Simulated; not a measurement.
# Te on Ta(110), shortbridge start, 2x2 cell: work function, bands and core levels, part 2 of 6

What would XPS and UPS show for Te on Ta(110), shortbridge start, 2x2 cell?

DFT, PBE, plane-wave PAW, default files, scalar-relativistic.

So far, work function, upper face (eV): step 2 (the clean face) 4.79.

### Step 3. Relaxation

System of this step: Ta16Te. The cell holds 17 atoms: 1 Te and 16 Ta. Its edges and angles: a = 6.620 Å, b = 5.733 Å, c = 24.072 Å, α = 90.0°, β = 90.0°, γ = 54.7°. It derives from Ta. How the cell was made: adsorbate; added: Te; site: shortbridge; coverage 0.25 monolayer; cell: 2x2; on one face. Regions: ad, 1 atom (1 Te); L1, 4 atoms (4 Ta); L2, 4 atoms (4 Ta); L3, 4 atoms (4 Ta); rest, 4 atoms (4 Ta). Vacuum lies along c.

Levels and vacuum steps follow bond lengths, so the atoms are relaxed first. 8 atoms are held to stand for the bulk. A dipole correction cancels the field between unlike faces.

The input, input.yaml:

```yaml
crystal:
  lattice:
    - [6.62, 0.0, 0.0]
    - [3.31, 4.6810468915, 0.0]
    - [0.0, 0.0, 24.0715703372]
  atoms:
    - { symbol: Te, position: [0.000278293, 0.25, 0.688429135] }
    - { symbol: Ta, position: [0.0, 0.0, 0.603266431] }
    - { symbol: Ta, position: [0.5, 0.0, 0.603266431] }
    - { symbol: Ta, position: [0.0, 0.5, 0.603266431] }
    - { symbol: Ta, position: [0.5, 0.5, 0.603266431] }
    - { symbol: Ta, position: [0.75, 0.5, 0.506034576] }
    - { symbol: Ta, position: [0.25, 0.5, 0.506034576] }
    - { symbol: Ta, position: [0.75, 0.0, 0.506034576] }
    - { symbol: Ta, position: [0.25, 0.0, 0.506034576] }
    - { symbol: Ta, position: [0.0, 0.0, 0.408802721] }
    - { symbol: Ta, position: [0.5, 0.0, 0.408802721] }
    - { symbol: Ta, position: [0.0, 0.5, 0.408802721] }
    - { symbol: Ta, position: [0.5, 0.5, 0.408802721] }
    - { symbol: Ta, position: [0.75, 0.5, 0.311570865] }
    - { symbol: Ta, position: [0.25, 0.5, 0.311570865] }
    - { symbol: Ta, position: [0.75, 0.0, 0.311570865] }
    - { symbol: Ta, position: [0.25, 0.0, 0.311570865] }
kpoints:
  mp_grid: { grid: [6, 6, 1] }
scf:
  occupations: { method: fermi_dirac, width: 0.05 }
  n_extra_bands: 14
hamiltonian:
  xc: pbe
  pseudopotentials: { kind: paw }
output:
  forces: true
  write_potential: true
  volumetric_format: []
efield:
  axis: 3
  dipole_correction: true
relax:
  f_tol: 0.03
  max_steps: 45
  constraints: [{ sites: [9, 10, 11, 12, 13, 14, 15, 16] }]
```

On the command line:

```console
> dft run input.yaml --threads 8 --pin off --max-ram 20480MiB --backend cpu --events-out ev --progress --plain --runs-dir out
```

Numbers of over 12 decimals in the logs are rounded to 6 here.

What it wrote:

```text
[...]
Crystal: 17 atoms, lattice volume = 745.943 Å³
Basis set: ecut = 420 eV, 14641 PW (Γ), exchange–correlation on 90×80×324 points (8 copies of the dense FFT grid, shifted against one another)
Bands: 126, of which v1, the nominal top of the filled ones, is band 112 counted from 1 (111 counted from 0)
Symmetry: 1 space group operations
[...]
k-points: 20 of 36 (time reversal used)
[...]
SCF iter   1: F=—  HF=-165888.404748 eV  |F-HF|=—  |Δ(HF+E_count)|=         —  Δρ=6.52e-3  dr2=6.98e0  ethr=1.77e-3  p=0.001 e·Å  D=3.17e-4 V/Å  ΔV_dip=-0.01 eV  dr2_dipole=5.05e-1  V_vac-E_F(+/−)=4.97/4.98 eV  ⟨swp⟩=10.2  Hψ=12412  notcnv=0  defer=4
[...]
SCF iter   6: F=-165888.183398 eV  HF=-165888.183410 eV  |F-HF|=1.21e-5  |Δ(HF+E_count)|=   7.48e-6  Δρ=2.24e-5  dr2=1.72e-5  ethr=1.00e-8  p=0.067 e·Å  D=1.63e-2 V/Å  ΔV_dip=-0.39 eV  dr2_dipole=1.90e-7  V_vac-E_F(+/−)=4.43/4.82 eV  ⟨swp⟩=14.2  Hψ=28070  notcnv=0
SCF 1 converged in 6 iterations: F = -165888.183398 eV  dr2 = 1.72e-5
[...]
relax step   1: F+E_penalty+E_count = -165888.18339759 eV  Δ(F+E_penalty+E_count) = +0.000e0 eV  max|allowed force component| = 5.054e0 eV/Å  Δτ_max = 0.0000 Å  (6 SCF iters, dr2 threshold 2.25e-5 eV, accepted)
[...]
SCF iter   6: F=-165888.921334 eV  HF=-165888.921331 eV  |F-HF|=3.38e-6  |Δ(HF+E_count)|=   1.76e-5  Δρ=2.73e-5  dr2=7.77e-6  ethr=4.46e-8  p=0.039 e·Å  D=9.34e-3 V/Å  ΔV_dip=-0.22 eV  dr2_dipole=1.45e-7  V_vac-E_F(+/−)=4.59/4.82 eV  ⟨swp⟩=13.0  Hψ=26040  notcnv=0
SCF 2 converged in 6 iterations: F = -165888.921334 eV  dr2 = 7.77e-6
[...]
relax step   2: F+E_penalty+E_count = -165888.92133389 eV  Δ(F+E_penalty+E_count) = -7.379e-1 eV  max|allowed force component| = 4.595e-1 eV/Å  Δτ_max = 0.1950 Å  (6 SCF iters, dr2 threshold 1.00e-4 eV, accepted)
[...]
SCF iter   1: F=—  HF=-165888.820232 eV  |F-HF|=—  |Δ(HF+E_count)|=         —  Δρ=6.78e-3  dr2=1.26e0  ethr=8.14e-4  p=0.039 e·Å  D=9.34e-3 V/Å  ΔV_dip=-0.22 eV  dr2_dipole=4.20e-1  V_vac-E_F(+/−)=4.56/4.78 eV  ⟨swp⟩=1.8  Hψ=9090  notcnv=0  defer=8
[...]
eigensolver tolerance schedule: the retry pair's looser diagonalisation over-reported the residual by 0.45 of it (diagonalisation noise at 0.19 of the residual, at the tolerance the schedule requests for it); recorded, not acted on — ethr = c·dr2/N_el stays at c = 1.0e-1
[...]
SCF iter   2: F=—  HF=-165888.769683 eV  |F-HF|=—  |Δ(HF+E_count)|=   5.05e-2  Δρ=2.02e-3  dr2=6.24e-2  ethr=5.61e-4  p=0.054 e·Å  D=1.30e-2 V/Å  ΔV_dip=-0.31 eV  dr2_dipole=1.85e-3  V_vac-E_F(+/−)=4.50/4.82 eV  ⟨swp⟩=2.6  Hψ=3352  notcnv=0  defer=9
[...]
SCF iter   6: F=-165888.759123 eV  HF=-165888.759130 eV  |F-HF|=6.19e-6  |Δ(HF+E_count)|=   1.06e-5  Δρ=2.20e-5  dr2=1.02e-5  ethr=5.89e-9  p=0.055 e·Å  D=1.33e-2 V/Å  ΔV_dip=-0.32 eV  dr2_dipole=1.05e-7  V_vac-E_F(+/−)=4.50/4.82 eV  ⟨swp⟩=15.0  Hψ=28625  notcnv=0
SCF 3 converged in 6 iterations: F = -165888.759123 eV  dr2 = 1.02e-5
[...]
relax step   3: F+E_penalty+E_count = -165888.75912348 eV  Δ(F+E_penalty+E_count) = +1.622e-1 eV  max|allowed force component| = 5.292e-1 eV/Å  Δτ_max = 0.1289 Å  (6 SCF iters, dr2 threshold 1.32e-5 eV, rejected (line search))
[... from here on, the SCF cycles and remarks between the steps are left out ...]
relax step   4: F+E_penalty+E_count = -165888.96151097 eV  Δ(F+E_penalty+E_count) = -4.018e-2 eV  max|allowed force component| = 6.152e-2 eV/Å  Δτ_max = 0.0487 Å  (8 SCF iters, accepted)
relax step   5: F+E_penalty+E_count = -165888.97282938 eV  Δ(F+E_penalty+E_count) = -1.132e-2 eV  max|allowed force component| = 1.060e-1 eV/Å  Δτ_max = 0.1000 Å  (8 SCF iters, accepted)
relax step   6: F+E_penalty+E_count = -165889.01290479 eV  Δ(F+E_penalty+E_count) = -4.008e-2 eV  max|allowed force component| = 2.487e-1 eV/Å  Δτ_max = 0.1462 Å  (7 SCF iters, accepted)
relax step   7: F+E_penalty+E_count = -165889.11272031 eV  Δ(F+E_penalty+E_count) = -9.982e-2 eV  max|allowed force component| = 4.078e-1 eV/Å  Δτ_max = 0.1966 Å  (5 SCF iters, dr2 threshold 6.19e-5 eV, accepted)
relax step   8: F+E_penalty+E_count = -165889.25953519 eV  Δ(F+E_penalty+E_count) = -1.468e-1 eV  max|allowed force component| = 4.755e-1 eV/Å  Δτ_max = 0.1939 Å  (5 SCF iters, dr2 threshold 1.00e-4 eV, accepted)
relax step   9: F+E_penalty+E_count = -165889.39089147 eV  Δ(F+E_penalty+E_count) = -1.314e-1 eV  max|allowed force component| = 4.734e-1 eV/Å  Δτ_max = 0.1949 Å  (5 SCF iters, dr2 threshold 1.00e-4 eV, accepted)
relax step  10: F+E_penalty+E_count = -165889.50414970 eV  Δ(F+E_penalty+E_count) = -1.133e-1 eV  max|allowed force component| = 3.290e-1 eV/Å  Δτ_max = 0.1945 Å  (6 SCF iters, dr2 threshold 1.00e-4 eV, accepted)
relax step  11: F+E_penalty+E_count = -165889.56229261 eV  Δ(F+E_penalty+E_count) = -5.814e-2 eV  max|allowed force component| = 1.784e-1 eV/Å  Δτ_max = 0.2000 Å  (6 SCF iters, dr2 threshold 5.23e-5 eV, accepted)
relax step  12: F+E_penalty+E_count = -165889.58532761 eV  Δ(F+E_penalty+E_count) = -2.303e-2 eV  max|allowed force component| = 2.673e-2 eV/Å  Δτ_max = 0.2000 Å  (6 SCF iters, dr2 threshold 9.35e-6 eV, accepted)
relax step  13: F+E_penalty+E_count = -165889.58532851 eV  Δ(F+E_penalty+E_count) = -8.983e-7 eV  max|allowed force component| = 2.670e-2 eV/Å  Δτ_max = 0.0000 Å  (3 SCF iters, accepted)
relax step  14: F+E_penalty+E_count = -165889.58661211 eV  Δ(F+E_penalty+E_count) = -1.284e-3 eV  max|allowed force component| = 3.664e-2 eV/Å  Δτ_max = 0.0711 Å  (7 SCF iters, accepted)
relax step  15: F+E_penalty+E_count = -165889.58726466 eV  Δ(F+E_penalty+E_count) = -6.526e-4 eV  max|allowed force component| = 1.046e-2 eV/Å  Δτ_max = 0.0123 Å  (5 SCF iters, dr2 threshold 1.34e-6 eV, accepted)
[...]
SCF iter   3: F=-165889.587265 eV  HF=-165889.587265 eV  |F-HF|=9.34e-9  |Δ(HF+E_count)|=   3.30e-8  Δρ=1.67e-6  dr2=4.18e-8  ethr=4.46e-11  p=0.030 e·Å  D=7.17e-3 V/Å  ΔV_dip=-0.17 eV  dr2_dipole=6.48e-10  V_vac-E_F(+/−)=4.66/4.83 eV  ⟨swp⟩=12.0  Hψ=20869  notcnv=0
SCF 16 converged in 3 iterations: F = -165889.587265 eV  dr2 = 4.18e-8
relax step  16: F+E_penalty+E_count = -165889.58726499 eV  Δ(F+E_penalty+E_count) = -3.279e-7 eV  max|allowed force component| = 1.052e-2 eV/Å  Δτ_max = 0.0000 Å  (3 SCF iters, accepted)
NSCF: frozen V_eff on 20 k-points
[...]
SCF converged after 3 iterations
Free energy (F): -165889.587265 eV
[...]
Internal energy: -165889.394857 eV  (E = F + TS)
E sigma→0 (E₀):  -165889.491061 eV
Entropy (-TS):   -0.192408 eV (-11.318 meV/atom)
Fermi energy:    5.048600 eV
Dipole field:    D = 0.007153 V/Å  (p = 0.029486 e·Å, saw-weighted, corrected)
Work function:   Φ+ = 4.6620 eV   Φ− = 4.8341 eV
[...]
--- Forces (eV/Å), atoms counted from 1 ---
  atom   1  Te     0.00064998     0.00015852     0.00177813
  atom   2  Ta     0.01051648    -0.00893659    -0.00185974
  atom   3  Ta    -0.00712912    -0.00346755     0.00183813
  atom   4  Ta    -0.00355846    -0.00167028    -0.00530268
  atom   5  Ta     0.00031129     0.00821106    -0.00103584
  atom   6  Ta    -0.00281244     0.00297950     0.00125783
  atom   7  Ta     0.00160953     0.00483669     0.00551936
  atom   8  Ta     0.00172593    -0.00057482     0.00182299
  atom   9  Ta    -0.00019768    -0.00343776     0.00363805
  atom  10  Ta     0.04287865     0.00708117    -0.44226609
  atom  11  Ta    -0.04367493    -0.00618625    -0.44256466
  atom  12  Ta    -0.00173169     0.01239153    -0.35413448
  atom  13  Ta     0.00121764    -0.01115017    -0.35448308
  atom  14  Ta     0.00007005    -0.00016912     0.38724778
  atom  15  Ta     0.00004990    -0.00010348     0.39691828
  atom  16  Ta    -0.00005858     0.00035222     0.37166135
  atom  17  Ta     0.00013828    -0.00029474     0.42996591
  max |Σ_I F_I| component: 1.99e-5 eV/Å
--- Band table (eV; the first three rows and the last of 20) ---
  k-point 0: bands = [... 108 lower, 5.0409, 5.3045, 5.4053, 5.4791, 5.5791, 5.6308, 6.1336, 6.1491, ... 10 higher]
  k-point 1: bands = [... 108 lower, 5.0293, 5.2066, 5.2818, 5.4395, 5.5825, 5.6726, 5.7567, 5.7823, ... 10 higher]
  k-point 2: bands = [... 108 lower, 4.8963, 5.0228, 5.1594, 5.2226, 5.3170, 5.3298, 5.3670, 5.4311, ... 10 higher]
  k-point 19: bands = [... 108 lower, 4.6154, 4.6355, 4.7075, 4.7334, 4.7445, 4.9864, 5.0045, 5.1584, ... 10 higher]
--- Relaxed structure (16 steps of the walk, 15 accepted, 0 SCFs on fresh bases) ---
  F+E_penalty+E_count = -165889.58726499 eV   max|allowed force component| = 1.052e-2 eV/Å
  atoms:
    - { symbol: Te, position: [0.250019, -0.000135266, 0.689508] }
    - { symbol: Ta, position: [-0.024852, 0.00144262, 0.601503] }
    - { symbol: Ta, position: [0.524428, -0.000853903, 0.601485] }
    - { symbol: Ta, position: [0.00835402, 0.487858, 0.599897] }
    - { symbol: Ta, position: [0.491570, 0.512231, 0.599869] }
    - { symbol: Ta, position: [0.750031, 0.500028, 0.505812] }
    - { symbol: Ta, position: [0.249931, 0.500008, 0.505469] }
    - { symbol: Ta, position: [0.749919, 0.000104031, 0.503521] }
    - { symbol: Ta, position: [0.249932, 9.094725061359933e-5, 0.507767] }
    - { symbol: Ta, position: [0.0, 0.0, 0.408802721] }
    - { symbol: Ta, position: [0.500000, 0.0, 0.408802721] }
    - { symbol: Ta, position: [5.551115123125783e-17, 0.5, 0.408802721] }
    - { symbol: Ta, position: [0.500000, 0.5, 0.408802721] }
    - { symbol: Ta, position: [0.750000, 0.5, 0.311570865] }
    - { symbol: Ta, position: [0.250000, 0.5, 0.311570865] }
    - { symbol: Ta, position: [0.750000, 0.0, 0.311570865] }
    - { symbol: Ta, position: [0.250000, 0.0, 0.311570865] }
```

Wall time 7.9 min (8 threads of Arm Neoverse V1, shared host); peak memory 4 GiB; 62 min of CPU time.

Relaxation path:

```tsv
step	energy less that of the first step (eV)	largest force component (eV/Å)
1	0.0000	5.0537
2	-0.7379	0.4595
3	-0.5757	0.5292
4	-0.7781	0.0615
5	-0.7894	0.1060
6	-0.8295	0.2487
7	-0.9293	0.4078
8	-1.0761	0.4755
9	-1.2075	0.4734
10	-1.3208	0.3290
11	-1.3789	0.1784
12	-1.4019	0.0267
13	-1.4019	0.0267
14	-1.4032	0.0366
15	-1.4039	0.0105
16	-1.4039	0.0105
```

Relaxation step 3 was tried and not accepted.

The atoms that moved most (Å):

```tsv
atom	dx	dy	dz	length
Te1	0.825	-1.171	0.026	1.433
Ta2	-0.160	0.007	-0.042	0.165
Ta3	0.159	-0.004	-0.043	0.165
Ta5	-0.015	0.057	-0.082	0.101
Ta4	0.015	-0.057	-0.081	0.100
Ta8	0.000	0.000	-0.061	0.061
Ta9	0.000	0.000	0.042	0.042
Ta7	0.000	0.000	-0.014	0.014
```

Numbers from this step:

```
free energy               : -165889.5873 eV
energy at zero smearing   : -165889.4911 eV
smearing term TS          : 0.1924 eV
Fermi energy              : 5.049 eV
symmetry operations       : 1
work function, upper face : 4.662 eV
work function, lower face : 4.834 eV
```

The relaxation ends 83 meV an atom lower, with a largest force component of 0.011 eV/Å on the free atoms. Between step 2 and this run (17 atoms) the value for the work function, upper face moves from 4.79 eV to 4.66 eV (-3 %).

[end of part 2 of 6]

[Logs are printed without paths, hosts, clocks, repeated set-up lines and the standing remarks that a program may print on its own settings, such as how far it seeks lower states.]

[Hosts, paths, dates, database ids (printed as entryN), source tags and the programs' standing remarks are cut or masked in the printed files.]

[Maps of the electrostatic potential energy from the program leave out the sawtooth potential of an applied field or a dipole correction, so their vacuum need not be flat; work functions include it.]
